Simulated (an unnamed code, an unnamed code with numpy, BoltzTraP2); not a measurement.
# Band extrema and thermoelectric coefficients of LiTlI2 (invented, alpha-NaFeO2 type), part 4 of 4

Wanted: the gap, valleys, effective masses and constant-relaxation-time transport of LiTlI2 (invented, alpha-NaFeO2 type).

unnamed code; DFT PBEsol, scalar-relativistic, plane waves, PAW.

So far, gap on the ground-state mesh (eV): step 2 (a first look on a coarse mesh) 2.54; step 3 (rough relaxation) 1.79; step 4 (relaxation) 1.79; step 5 (tighter thresholds) 1.79; step 6 (bands over the whole zone) 1.79. Also hole density-of-states mass at 300 K (m_e): step 8 (transport from the interpolated bands) 0.528.

## 9. BoltzTraP2 (continued)

Resolved: 1.6 or more steps of the interpolation mesh to the thermal or Fermi wavevector, and some 400 points in the thermal shell; interpolated between the rows of .condtens and .halltens to the stated doping; y agrees with x. Transport, by row:

```csv
T (K),"doping (cm^-3, + holes)",mu - E_VBM (eV),S x (uV/K),S z (uV/K),sigma/tau x (1/(Ω m s)),sigma/tau z (1/(Ω m s)),kappa_e/tau x (W/(m K s)),kappa_e/tau z (W/(m K s)),"R_H xyz, B along z (cm³/C)",resolved by the mesh
250,-1.00e21,2.081,-24.4,-24.1,4.45e19,8.49e19,2.70e14,5.10e14,-0.00609,yes
250,-3.00e20,1.892,-48.8,-48.2,1.59e19,3.08e19,9.23e13,1.78e14,-0.0206,yes
250,-1.00e20,1.799,-94.8,-94.1,5.70e18,1.11e19,3.05e13,5.96e13,-0.0613,yes
250,-3.00e19,1.744,-170.6,-169.5,1.77e18,3.46e18,8.70e12,1.70e13,-0.203,no
250,-1.00e19,1.711,-256.7,-254.7,5.96e17,1.17e18,2.77e12,5.49e12,-0.609,yes
250,-1.00e18,1.657,-451.3,-447.7,5.96e16,1.18e17,2.70e11,5.44e11,-6.11,yes
250,1.00e18,0.0413,395.1,382.3,3.50e16,1.18e17,1.68e11,5.28e11,6.26,yes
250,1.00e19,-0.0173,205.8,194.1,3.55e17,1.15e18,1.73e12,5.33e12,0.621,yes
250,3.00e19,-0.0594,125.6,115.7,1.08e18,3.33e18,5.54e12,1.65e13,0.206,yes
250,1.00e20,-0.1414,63.1,54.1,3.52e18,9.73e18,2.08e13,5.48e13,0.0644,yes
250,3.00e20,-0.2822,34.9,25.7,1.05e19,2.27e19,6.29e13,1.34e14,0.0214,yes
250,1.00e21,-0.5343,23.2,9.8,3.12e19,4.31e19,1.91e14,2.65e14,0.0063,yes
500,-1.00e21,2.074,-48.1,-46.7,4.39e19,8.34e19,5.17e14,9.74e14,-0.00609,yes
500,-3.00e20,1.882,-93.5,-92.4,1.55e19,2.99e19,1.66e14,3.19e14,-0.0206,yes
500,-1.00e20,1.781,-161,-160.2,5.49e18,1.06e19,5.41e13,1.04e14,-0.0617,yes
500,-3.00e19,1.708,-253.1,-251.9,1.69e18,3.29e18,1.58e13,3.06e13,-0.205,yes
500,-1.00e19,1.654,-344.2,-342.8,5.67e17,1.11e18,5.19e12,1.01e13,-0.615,yes
500,-1.00e18,1.552,-540.9,-539.4,5.69e16,1.11e17,5.15e11,1.00e12,-6.14,yes
500,1.00e18,0.1307,484.9,467.9,3.56e16,1.07e17,3.39e11,8.86e11,6.28,yes
500,1.00e19,0.0253,289.6,272.7,3.56e17,1.05e18,3.46e12,8.92e12,0.628,yes
500,3.00e19,-0.0353,201.5,184.6,1.07e18,3.06e18,1.08e13,2.71e13,0.21,yes
500,1.00e20,-0.1299,120,101.6,3.53e18,9.21e18,3.88e13,9.08e13,0.0639,yes
500,3.00e20,-0.2745,69.5,50,1.04e19,2.19e19,1.22e14,2.40e14,0.0214,yes
500,1.00e21,-0.52,51.2,26.6,3.07e19,4.26e19,4.11e14,5.49e14,0.00627,yes
750,-1.00e21,2.062,-72.2,-70.4,4.28e19,8.10e19,7.25e14,1.36e15,-0.0061,yes
750,-3.00e20,1.865,-131.5,-130,1.49e19,2.87e19,2.28e14,4.35e14,-0.0207,yes
750,-1.00e20,1.75,-208.6,-207.2,5.25e18,1.02e19,7.50e13,1.43e14,-0.062,yes
750,-3.00e19,1.655,-305.4,-304,1.61e18,3.12e18,2.22e13,4.25e13,-0.206,yes
750,-1.00e19,1.579,-398,-396.5,5.40e17,1.05e18,7.36e12,1.41e13,-0.619,yes
750,-1.00e18,1.428,-595.4,-593.9,5.41e16,1.05e17,7.33e11,1.41e12,-6.19,yes
750,1.00e18,0.2383,542,517.9,3.53e16,9.66e16,5.31e11,1.16e12,6.33,yes
750,1.00e19,0.0847,345.6,321.3,3.53e17,9.55e17,5.37e12,1.16e13,0.634,yes
750,3.00e19,0.0033,255.3,230.5,1.06e18,2.79e18,1.64e13,3.49e13,0.212,yes
750,1.00e20,-0.1086,166,139.7,3.49e18,8.52e18,5.75e13,1.16e14,0.064,yes
750,3.00e20,-0.2599,104.7,75.7,1.02e19,2.07e19,1.84e14,3.22e14,0.0214,yes
750,1.00e21,-0.4972,79.1,47.7,3.01e19,4.17e19,6.05e14,8.39e14,0.00616,yes
```

## 10. Transport again, with the gap or the interpolation changed

Another number of star functions tests whether the interpolation has settled.

This step: DFT PBEsol, scalar-relativistic, plane waves, PAW (unnamed code with numpy post-processing).

This step gave:

- hole density-of-states mass at 300 K: 0.526 m_e, all valleys
- electron density-of-states mass at 300 K: 0.871 m_e, all valleys; rough where light

Mean of the diagonal. Seebeck coefficient against n-type doping:

```csv
n-type doping (cm^-3),300 K (μV/K),600 K (μV/K),900 K (μV/K)
1.0e17,-672,-763,-818
1.0e18,-474,-565,-620
3.0e18,-380,-470,-526
1.0e19,-279,-368,-422
3.0e19,-192,-276,-329
1.0e20,-110,-181,-231
3.0e20,-57.5,-109,-151
1.0e21,-28.5,-57.4,-85.5
```

Mean of the diagonal. The Seebeck coefficient by p-type doping:

```csv
p-type doping (cm^-3),300 K (μV/K),600 K (μV/K),900 K (μV/K)
1.0e17,609,702,759
1.0e18,412,504,561
3.0e18,319,410,467
1.0e19,221,308,364
3.0e19,140,219,273
1.0e20,72.9,132,181
3.0e20,38,75.6,115
1.0e21,23.1,53.4,83.3
```

Settings: bands on 18×18×18 points, 672 star functions (1 a point), sums on 72×72×72; no shift of the gap.

For p-type 1e18 cm⁻³ at 900 K the Seebeck coefficient goes from 561 to 561 µV/K.

## 11. Summary of results

```
gap                                                      : 1.714 eV, indirect
valence-band maximum                                     : T
conduction-band minimum                                  : F
electron masses (mₑ)                                     : 0.201, 0.384, 0.84
electron valleys                                         : 3
hole masses (mₑ)                                         : 0.215, 0.816, 0.816
Seebeck coefficient at 300 K, n-type 1e19 cm⁻³ (x, y, z) : -278, -278, -278 µV/K
Seebeck coefficient at 300 K, p-type 1e19 cm⁻³ (x, y, z) : 226, 226, 214 µV/K
```

What this shows: LiTlI2 (invented, alpha-NaFeO2 type) has an indirect gap of 1.71 eV at this level, from T to F, with conductivity masses of 0.34 mₑ (from the curvature) for electrons and 0.42 mₑ for holes. The conduction valley is strongly anisotropic: its heaviest mass is 4.2 times its lightest. At 1e20 cm⁻³ and 300 K the power factor over τ is larger for electrons, by a factor of 3.3; equal relaxation times are assumed, which favours heavy bands. Between 1e17 and 1e18 cm⁻³ the Seebeck coefficient of holes falls by 198 µV/K, the (k/e) ln 10 = 198 µV/K a decade of a non-degenerate gas. The Lorenz number goes from 1.79 there (1.86 for one parabolic band at constant τ) to 2.52 at 1e21 cm⁻³, near the degenerate limit of 2.44, in 1e-8 V²/K². Semilocal functionals usually give gaps that are too small, and light masses that are too light along with them. Spin–orbit coupling is left out, which can shift and split bands of the heavier elements. The structure was built on a prototype and is not known to exist; its stability against other structures was not tested.

Measured cost of this study's runs, whether or not they are used above (LiTlI2, 4 atoms), all on 2 threads of AMD EPYC 9R45 (Zen 5), shared host:

| program | run | level | k-mesh | cutoff | dense mesh | runs | wall time |
| --- | --- | --- | --- | --- | --- | --- | --- |
| unnamed code | SCF | PBEsol | 6×6×6 to 9×9×9 | 420 eV | – | 5 | 1.7 to 8.3 s each |
| unnamed code | cell relaxation | PBEsol | 6×6×6 to 9×9×9 | 420 eV | – | 3 | 11 to 17 s each |
| unnamed code | SCF, dense-mesh levels and bands, from a saved state | PBEsol | 9×9×9 | 420 eV | 12×12×12 to 18×18×18 | 2 | 11 to 23 s each |
| unnamed code | SCF and states at listed k-points, from a saved state | PBEsol | 9×9×9 | 420 eV | – | 1 | 8.7 s |
| BoltzTraP2 | BoltzTraP2 interpolation and integration | PBEsol | – | – | 12×12×12 to 18×18×18 | 2 | 4.2 to 7 s each |
| unnamed code | relaxation of atoms and states at listed k-points | PBEsol | 6×6×6 | 420 eV | – | 6 | 3.9 to 7.4 s each |
| unnamed code | DFPT phonons | PBEsol | 9×9×9 | 420 eV | – | 1 | 6.7 min |
| unnamed code | SCF | r2SCAN | 9×9×9 | 500 eV | – | 1 | 10 s |
| unnamed code | SCF, dense-mesh levels and bands, from a saved state | r2SCAN | 9×9×9 | 500 eV | 18×18×18 | 1 | 45 s |
| unnamed code | SCF and states at listed k-points, from a saved state | r2SCAN | 9×9×9 | 500 eV | – | 1 | 13 s |
| BoltzTraP2 | BoltzTraP2 interpolation and integration | r2SCAN | – | – | 18×18×18 | 1 | 6.7 s |
| unnamed code | SCF, dense-mesh levels and bands, from a saved state (altered settings) | PBEsol | 9×9×9 | 250 eV to 420 eV | 6×6×6 to 12×12×12 | 2 | 5 to 5.9 s each |
| BoltzTraP2 | BoltzTraP2 interpolation and integration (altered settings) | PBEsol | – | – | 6×6×6 to 12×12×12 | 2 | 3.5 to 4.2 s each |
| unnamed code | SCF (altered settings) | PBEsol | 9×9×9 | 250 eV | – | 1 | 2.2 s |
| unnamed code | SCF and states at listed k-points, from a saved state (altered settings) | PBEsol | 9×9×9 | 250 eV | – | 1 | 4.2 s |

[Launcher and loader lines and one remark on files are left out of these logs.]

[Logs are printed without paths, hosts, clocks, repeated set-up lines and the standing remarks that a program may print on its own settings, such as how far it seeks lower states.]

[Hosts, paths, dates, database ids (printed as entryN), source tags and the programs' standing remarks are cut or masked in the printed files.]
